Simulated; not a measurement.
# Amorphous ZrO2: valence band and core levels, part 2 of 7

Aim: make a small model of amorphous ZrO2 and see how disorder spreads its core levels and valence spectrum.

DFT, LDA, plane-wave PAW, default files, scalar-relativistic.

So far: The starting structure; Relaxation.

### 3. Dynamics at 3500 K

A short run with the thermostat set to 3500 K, starting from rest and too brief to equilibrate, lets the random network rearrange; the cutoff and mesh are cut down, since only a plausible structure is wanted. It starts from the last accepted geometry of the run before, which hadn't met its force target.

input.yaml reads:

```yaml
crystal:
  lattice:
    - [7.7870889383, 0.0, 0.0]
    - [0.0, 7.7870889383, 0.0]
    - [0.0, 0.0, 7.7870889383]
  atoms:
    - { symbol: Zr, position: [0.73165596, 0.77067439, 0.61922781] }
    - { symbol: Zr, position: [0.4244328, -0.08872995, 0.38911306] }
    - { symbol: Zr, position: [0.40587491, 1.02264634, 0.94734952] }
    - { symbol: Zr, position: [0.86664709, 0.95928916, -0.04458303] }
    - { symbol: Zr, position: [0.41993343, 0.43659704, 0.22760238] }
    - { symbol: Zr, position: [0.16702185, 0.25465986, 0.63436954] }
    - { symbol: Zr, position: [0.70752589, 0.31619326, 0.82514969] }
    - { symbol: Zr, position: [1.13034076, 0.66893213, 0.88083995] }
    - { symbol: Zr, position: [0.77507642, 0.19128214, 0.36450939] }
    - { symbol: Zr, position: [1.06072732, 0.31198462, 0.07193856] }
    - { symbol: Zr, position: [0.76657671, 0.61412834, 0.14457893] }
    - { symbol: Zr, position: [0.08771635, 0.59165203, 0.41679195] }
    - { symbol: O, position: [0.18593868, 0.89470944, 0.99549434] }
    - { symbol: O, position: [0.94797633, 0.81454727, 0.7485502] }
    - { symbol: O, position: [0.14940936, 0.52886682, 0.66072919] }
    - { symbol: O, position: [0.65966808, 0.05161942, 0.8134439] }
    - { symbol: O, position: [0.30359561, 0.05749299, 0.56516781] }
    - { symbol: O, position: [0.44175699, 0.28539099, 0.7303032] }
    - { symbol: O, position: [0.50995989, 0.46089123, 0.74526874] }
    - { symbol: O, position: [0.55916621, 0.30112036, 0.38368369] }
    - { symbol: O, position: [0.51249498, 0.00798732, 0.16942788] }
    - { symbol: O, position: [0.60544807, 0.42977549, 0.05032844] }
    - { symbol: O, position: [0.12198268, 0.56067281, 0.13418069] }
    - { symbol: O, position: [0.04414654, 0.16321414, 0.8477241] }
    - { symbol: O, position: [0.70848928, -0.04119062, 0.4550246] }
    - { symbol: O, position: [-0.12011074, 0.28378153, 0.57914903] }
    - { symbol: O, position: [0.20967771, 0.79424995, 0.35889599] }
    - { symbol: O, position: [0.90182134, 0.48375703, 0.92073958] }
    - { symbol: O, position: [0.82259366, 0.18257208, 1.10098203] }
    - { symbol: O, position: [0.52933696, 0.66664488, 0.28791337] }
    - { symbol: O, position: [0.30892276, 0.24937612, 0.05706818] }
    - { symbol: O, position: [0.2086948, 0.36125168, 0.37908043] }
    - { symbol: O, position: [0.68199349, 0.77672299, -0.03191488] }
    - { symbol: O, position: [0.47420005, 0.76174846, 0.63678533] }
    - { symbol: O, position: [0.36762942, 0.79536654, 0.78139829] }
    - { symbol: O, position: [0.83702177, 0.64096173, 0.41709643] }
kpoints:
  mp_grid: { grid: [1, 1, 1] }
scf:
  occupations: { method: fermi_dirac, width: 0.1 }
  n_extra_bands: 24
hamiltonian:
  xc: lda
  pseudopotentials: { kind: paw }
output:
  forces: true
basis:
  ecutwfc: 320
md:
  timestep: 1.5
  n_steps: 150
  ensemble: nvt_langevin
  temperature: 3500
  seed: 1
```

Run with:

```sh
> dft run input.yaml --threads 8 --pin off --max-ram 40960MiB --backend cuda --events-out ev --progress --plain --runs-dir out
```

Numbers of over 12 decimals in the logs are rounded to 6 here.

Log:

```text
Warning: md: disabling space-group detection — thermal motion breaks the input geometry's symmetry, so no spatial operation reduces the k-mesh or symmetrises the density; time reversal is kept, so that k and −k are solved as one point where they differ and the mesh holds both, and exact exchange and, on two spinor components, a DFT+U term hold to it where the run has them: on two components no moment then forms, and  [...]
[...]
Crystal: 36 atoms, lattice volume = 472.199 Å³
Basis set: ecut = 320 eV, 6187 PW (Γ)
Bands: 168, of which v1, the nominal top of the filled ones, is band 144 counted from 1 (143 counted from 0)
Symmetry: 1 space group operations
k-points: 1
[...]
SCF iter   1: F=—  HF=-62290.406875 eV  |F-HF|=—  |Δ(HF+E_count)|=         —  Δρ=2.57e-2  dr2=2.70e0  ethr=1.77e-3  ⟨swp⟩=6.0  Hψ=647  notcnv=0
[...]
SCF iter   2: F=—  HF=-62291.968721 eV  |F-HF|=—  |Δ(HF+E_count)|=    1.56e0  Δρ=4.49e-2  dr2=9.49e0  ethr=9.39e-4  ⟨swp⟩=5.0  Hψ=357  notcnv=0  recentre
[...]
SCF iter  13: F=-62289.798201 eV  HF=-62289.798201 eV  |F-HF|=1.51e-8  |Δ(HF+E_count)|=   1.54e-8  Δρ=2.27e-6  dr2=2.46e-8  ethr=1.25e-11  ⟨swp⟩=3.0  Hψ=575  notcnv=0
SCF 1 converged in 13 iterations: F = -62289.798201 eV  dr2 = 2.46e-8
[...]
md step     0: t =     0.00 fs  T =     0.0 K  F+E_penalty+E_count = -62289.79820102 eV  E_kin = 0.000000 eV  (13 SCF iters)
[...]
SCF 2 converged in 8 iterations: F = -62289.800082 eV  dr2 = 2.63e-8
md step     1: t =     1.50 fs  T =   101.9 K  F+E_penalty+E_count = -62289.80008221 eV  E_kin = 0.474382 eV  (8 SCF iters)
[...]
SCF 3 converged in 9 iterations: F = -62289.795879 eV  dr2 = 2.84e-8
md step     2: t =     3.00 fs  T =   229.3 K  F+E_penalty+E_count = -62289.79587935 eV  E_kin = 1.067096 eV  (9 SCF iters)
[... from here on, the SCF cycles and remarks between the steps are left out ...]
md step     5: t =     7.50 fs  T =   570.9 K  F+E_penalty+E_count = -62289.66338988 eV  E_kin = 2.656498 eV  (8 SCF iters)
md step     8: t =    12.00 fs  T =   753.6 K  F+E_penalty+E_count = -62289.23901106 eV  E_kin = 3.506995 eV  (8 SCF iters)
md step    11: t =    16.50 fs  T =   810.4 K  F+E_penalty+E_count = -62288.67922895 eV  E_kin = 3.771299 eV  (8 SCF iters)
md step    14: t =    21.00 fs  T =  1003.6 K  F+E_penalty+E_count = -62288.04262314 eV  E_kin = 4.670287 eV  (9 SCF iters)
md step    17: t =    25.50 fs  T =  1185.9 K  F+E_penalty+E_count = -62287.67160144 eV  E_kin = 5.518215 eV  (11 SCF iters)
md step    20: t =    30.00 fs  T =  1226.9 K  F+E_penalty+E_count = -62287.47903469 eV  E_kin = 5.709114 eV  (16 SCF iters)
md step    23: t =    34.50 fs  T =  1462.1 K  F+E_penalty+E_count = -62287.76700916 eV  E_kin = 6.803706 eV  (11 SCF iters)
md step    26: t =    39.00 fs  T =  2003.9 K  F+E_penalty+E_count = -62288.58856291 eV  E_kin = 9.324674 eV  (9 SCF iters)
md step    27: t =    40.50 fs  T =  2194.5 K  F+E_penalty+E_count = -62288.87743434 eV  E_kin = 10.212026 eV  (9 SCF iters)
md step    28: t =    42.00 fs  T =  2354.5 K  F+E_penalty+E_count = -62289.09609853 eV  E_kin = 10.956435 eV  (9 SCF iters)
md step    29: t =    43.50 fs  T =  2390.1 K  F+E_penalty+E_count = -62289.16973937 eV  E_kin = 11.122198 eV  (8 SCF iters)
md step    30: t =    45.00 fs  T =  2488.7 K  F+E_penalty+E_count = -62289.08161599 eV  E_kin = 11.580598 eV  (11 SCF iters)
md step    31: t =    46.50 fs  T =  2475.8 K  F+E_penalty+E_count = -62288.88360297 eV  E_kin = 11.521013 eV  (8 SCF iters)
md step    32: t =    48.00 fs  T =  2345.2 K  F+E_penalty+E_count = -62288.57208129 eV  E_kin = 10.912853 eV  (9 SCF iters)
md step    33: t =    49.50 fs  T =  2444.3 K  F+E_penalty+E_count = -62288.18579325 eV  E_kin = 11.374257 eV  (8 SCF iters)
md step    34: t =    51.00 fs  T =  2362.1 K  F+E_penalty+E_count = -62287.76821649 eV  E_kin = 10.991896 eV  (8 SCF iters)
md step    35: t =    52.50 fs  T =  2245.5 K  F+E_penalty+E_count = -62287.36725232 eV  E_kin = 10.449263 eV  (8 SCF iters)
md step    36: t =    54.00 fs  T =  2270.9 K  F+E_penalty+E_count = -62287.04343252 eV  E_kin = 10.567496 eV  (8 SCF iters)
md step    37: t =    55.50 fs  T =  2279.5 K  F+E_penalty+E_count = -62286.77475560 eV  E_kin = 10.607430 eV  (8 SCF iters)
md step    38: t =    57.00 fs  T =  2467.1 K  F+E_penalty+E_count = -62286.51098078 eV  E_kin = 11.480127 eV  (8 SCF iters)
md step    39: t =    58.50 fs  T =  2448.6 K  F+E_penalty+E_count = -62286.20054077 eV  E_kin = 11.394402 eV  (8 SCF iters)
md step    40: t =    60.00 fs  T =  2463.8 K  F+E_penalty+E_count = -62285.85033383 eV  E_kin = 11.465057 eV  (11 SCF iters)
md step    41: t =    61.50 fs  T =  2434.3 K  F+E_penalty+E_count = -62285.47666709 eV  E_kin = 11.327468 eV  (8 SCF iters)
md step    42: t =    63.00 fs  T =  2417.9 K  F+E_penalty+E_count = -62285.06768887 eV  E_kin = 11.251290 eV  (9 SCF iters)
md step    43: t =    64.50 fs  T =  2486.8 K  F+E_penalty+E_count = -62284.66253683 eV  E_kin = 11.572135 eV  (8 SCF iters)
md step    44: t =    66.00 fs  T =  2539.5 K  F+E_penalty+E_count = -62284.38355582 eV  E_kin = 11.817387 eV  (9 SCF iters)
md step    45: t =    67.50 fs  T =  2561.3 K  F+E_penalty+E_count = -62284.25942434 eV  E_kin = 11.918617 eV  (8 SCF iters)
md step    46: t =    69.00 fs  T =  2609.8 K  F+E_penalty+E_count = -62284.21733793 eV  E_kin = 12.144562 eV  (9 SCF iters)
md step    47: t =    70.50 fs  T =  2632.8 K  F+E_penalty+E_count = -62284.17156164 eV  E_kin = 12.251320 eV  (8 SCF iters)
md step    48: t =    72.00 fs  T =  2632.9 K  F+E_penalty+E_count = -62284.10176206 eV  E_kin = 12.251798 eV  (9 SCF iters)
md step    49: t =    73.50 fs  T =  2720.6 K  F+E_penalty+E_count = -62283.96553107 eV  E_kin = 12.659890 eV  (8 SCF iters)
md step    50: t =    75.00 fs  T =  2496.8 K  F+E_penalty+E_count = -62283.69825427 eV  E_kin = 11.618599 eV  (11 SCF iters)
[...]
SCF iter   1: F=—  HF=-62283.378845 eV  |F-HF|=—  |Δ(HF+E_count)|=         —  Δρ=1.13e-3  dr2=1.49e-3  ethr=6.24e-6  ⟨swp⟩=4.0  Hψ=478  notcnv=0
[...]
SCF iter   8: F=-62283.379052 eV  HF=-62283.379052 eV  |F-HF|=1.48e-8  |Δ(HF+E_count)|=   6.14e-9  Δρ=2.17e-6  dr2=2.35e-8  ethr=1.25e-11  ⟨swp⟩=4.0  Hψ=462  notcnv=0
SCF 52 converged in 8 iterations: F = -62283.379052 eV  dr2 = 2.35e-8
md step    51: t =    76.50 fs  T =  2715.9 K  F+E_penalty+E_count = -62283.37905225 eV  E_kin = 12.638107 eV  (8 SCF iters)
[...]
SCF iter   1: F=—  HF=-62283.059465 eV  |F-HF|=—  |Δ(HF+E_count)|=         —  Δρ=1.06e-3  dr2=1.93e-3  ethr=5.18e-6  ⟨swp⟩=5.0  Hψ=493  notcnv=0
[...]
SCF iter   2: F=—  HF=-62283.059551 eV  |F-HF|=—  |Δ(HF+E_count)|=   8.64e-5  Δρ=5.58e-4  dr2=2.54e-3  ethr=6.69e-7  ⟨s
```

The job ended after 29 s (1 × NVIDIA GB200 with 8 threads of Arm Neoverse V2, shared host; peak memory 1 GiB; 56 s of CPU time).

Reading the cycles: dr2 is the Hartree energy of the density residual (eV), the measure of convergence; HF is the Harris–Foulkes estimate of the energy, which meets the free energy F at convergence.

The trajectory, sampled:

```
time (fs)  T (K)  potential (meV/atom)
      0.0      0                   0.0
     15.0    829                  25.6
     30.0   1227                  64.4
     45.0   2489                  19.9
     60.0   2464                 109.7
     75.0   2497                 169.4
     90.0   2802                 182.2
    105.0   3602                 103.0
    120.0   3364                 126.6
    135.0   2793                 189.8
    150.0   3174                  84.0
    165.0   3748                 -16.4
    180.0   3045                  53.0
    195.0   2900                  73.1
    210.0   2728                  99.1
    225.0   3346                  26.8
```

Mean square displacement at the end: Zr 0.52 Å², O 1.4 Å².

Positions (Å) and forces (eV/Å) at 225.0 fs:

```xyz
36
Lattice="7.787 0.000 0.000 0.000 7.787 0.000 0.000 0.000 7.787" Properties=species:S:1:pos:R:3:forces:R:3 pbc="T T T"
Zr    4.732    5.409    5.550    1.532   -4.348   -0.608
Zr    3.190   -0.442    3.751   -4.696   -2.818   -1.614
Zr    3.429    7.733    7.360   -0.414   -0.336   -1.348
Zr    7.038    7.024   -0.231   -1.633   -0.708    0.876
Zr    2.901    2.970    1.204    3.042   -3.261    1.063
Zr    1.134    1.994    4.357   -1.748    1.083    0.979
Zr    5.812    2.339    5.886    1.892    3.615   -2.075
Zr    8.684    4.869    6.619    1.220   -3.450   -1.304
Zr    5.384    0.887    2.957    4.808    2.228   -0.808
Zr    7.873    1.899    0.539    1.533    2.008   -0.208
Zr    4.882    5.248    1.183    3.538   -1.798    0.209
Zr    0.626    4.881    2.654   -1.639    2.502   -0.495
O     0.737    6.136    8.638    0.564    0.192   -3.543
O     6.938    5.507    5.890    1.539    1.568    1.901
O     1.237    4.003    4.457   -0.314   -0.181   -0.181
O     5.044    1.016    6.906   -2.969   -1.259    2.462
O     2.354    0.852    5.345    1.301   -1.881   -0.961
O     4.524    3.794    7.120    0.784   -0.443    1.637
O     5.304    3.686    4.619    0.069   -0.028    1.498
O     3.818    1.948    3.106   -0.183   -1.622   -1.232
O     3.826   -0.617    1.538   -0.170    1.809    1.985
O     6.080    3.552    1.865    1.017   -0.921   -1.846
O     1.265    3.754    0.706   -2.240    1.088   -0.626
O    -0.166    0.706    6.467    0.064   -0.886    1.273
O     4.850   -0.226    4.742    1.772    0.889   -0.916
O    -0.818    1.990    3.816   -1.709   -2.738    1.231
O     1.413    6.452    3.578   -0.786   -0.403   -0.915
O     7.735    2.929    6.454    0.432    2.227    0.861
O     6.695    0.572    9.060   -0.602    1.057    0.608
O     3.337    4.616    2.004   -3.453   -1.338   -0.505
O     2.226    1.352   -0.021   -1.452    1.563    1.696
O     1.304    1.896    2.402    0.428    0.810   -1.318
O     5.066    6.534   -0.422    1.051   -1.620   -0.239
O     3.867    5.374    3.868   -0.893    4.148    0.780
O     2.869    5.393    6.455   -2.190    2.865    0.532
O     6.472    6.011    1.997    0.505    0.387    1.154
```

From the last frames. Pair distribution g(r) against r; read off at these points:

```
r (Å)    O–O   O–Zr  Zr–Zr
 0.03      0      0      0
 0.24      0      0      0
 0.37      0      0      0
 0.58      0      0      0
 0.78      0      0      0
 0.99      0      0      0
 1.12      0      0      0
 1.33      0      0      0
 1.53      0      0      0
 1.74      0  0.238      0
 1.87      0   3.68      0
 2.08  0.222   4.10      0
 2.28  0.413   1.98      0
 2.42   1.43  0.736      0
 2.62   2.19  0.661  0.278
 2.83   1.20  0.659  0.479
 2.96   2.29  0.627   1.20
 3.03   1.90  0.286   1.04
 3.17   1.67  0.310  0.668
 3.37   1.14  0.337   1.60
 3.58  0.823  0.673  0.374
 3.71  0.833  0.903   2.78
 3.92   1.29   1.42   2.25
 4.12  0.873  0.789   1.35
 4.33  0.908   1.41   1.13
 4.46  0.709   1.42  0.913
 4.67  0.593   1.26   1.23
 4.87   1.04   1.11  0.645
 4.94   1.11   1.08  0.863
 5.08   1.05   1.03   1.52
 5.21  0.987  0.960  0.705
 5.42   1.35  0.963  0.914
```

Beyond half the shortest lattice vector, 3.9 Å, g(r) counts periodic images.

Numbers from this step:

```yaml
free_energy: -62288.8330 eV
energy_at_zero_smearing: -62288.8301 eV
smearing_term_ts: 0.005694 eV
fermi_energy: 10.24 eV
gap_by_band_count: 1.312 eV
symmetry_operations: 1
```

(Part 2 of 7 ends here.)

[Logs are printed without paths, hosts, clocks, repeated set-up lines and the standing remarks that a program may print on its own settings, such as how far it seeks lower states.]

[Hosts, paths, dates, database ids (printed as entryN), source tags and the programs' standing remarks are cut or masked in the printed files.]

[Maps of the electrostatic potential energy from the program leave out the sawtooth potential of an applied field or a dipole correction, so their vacuum need not be flat; work functions include it.]
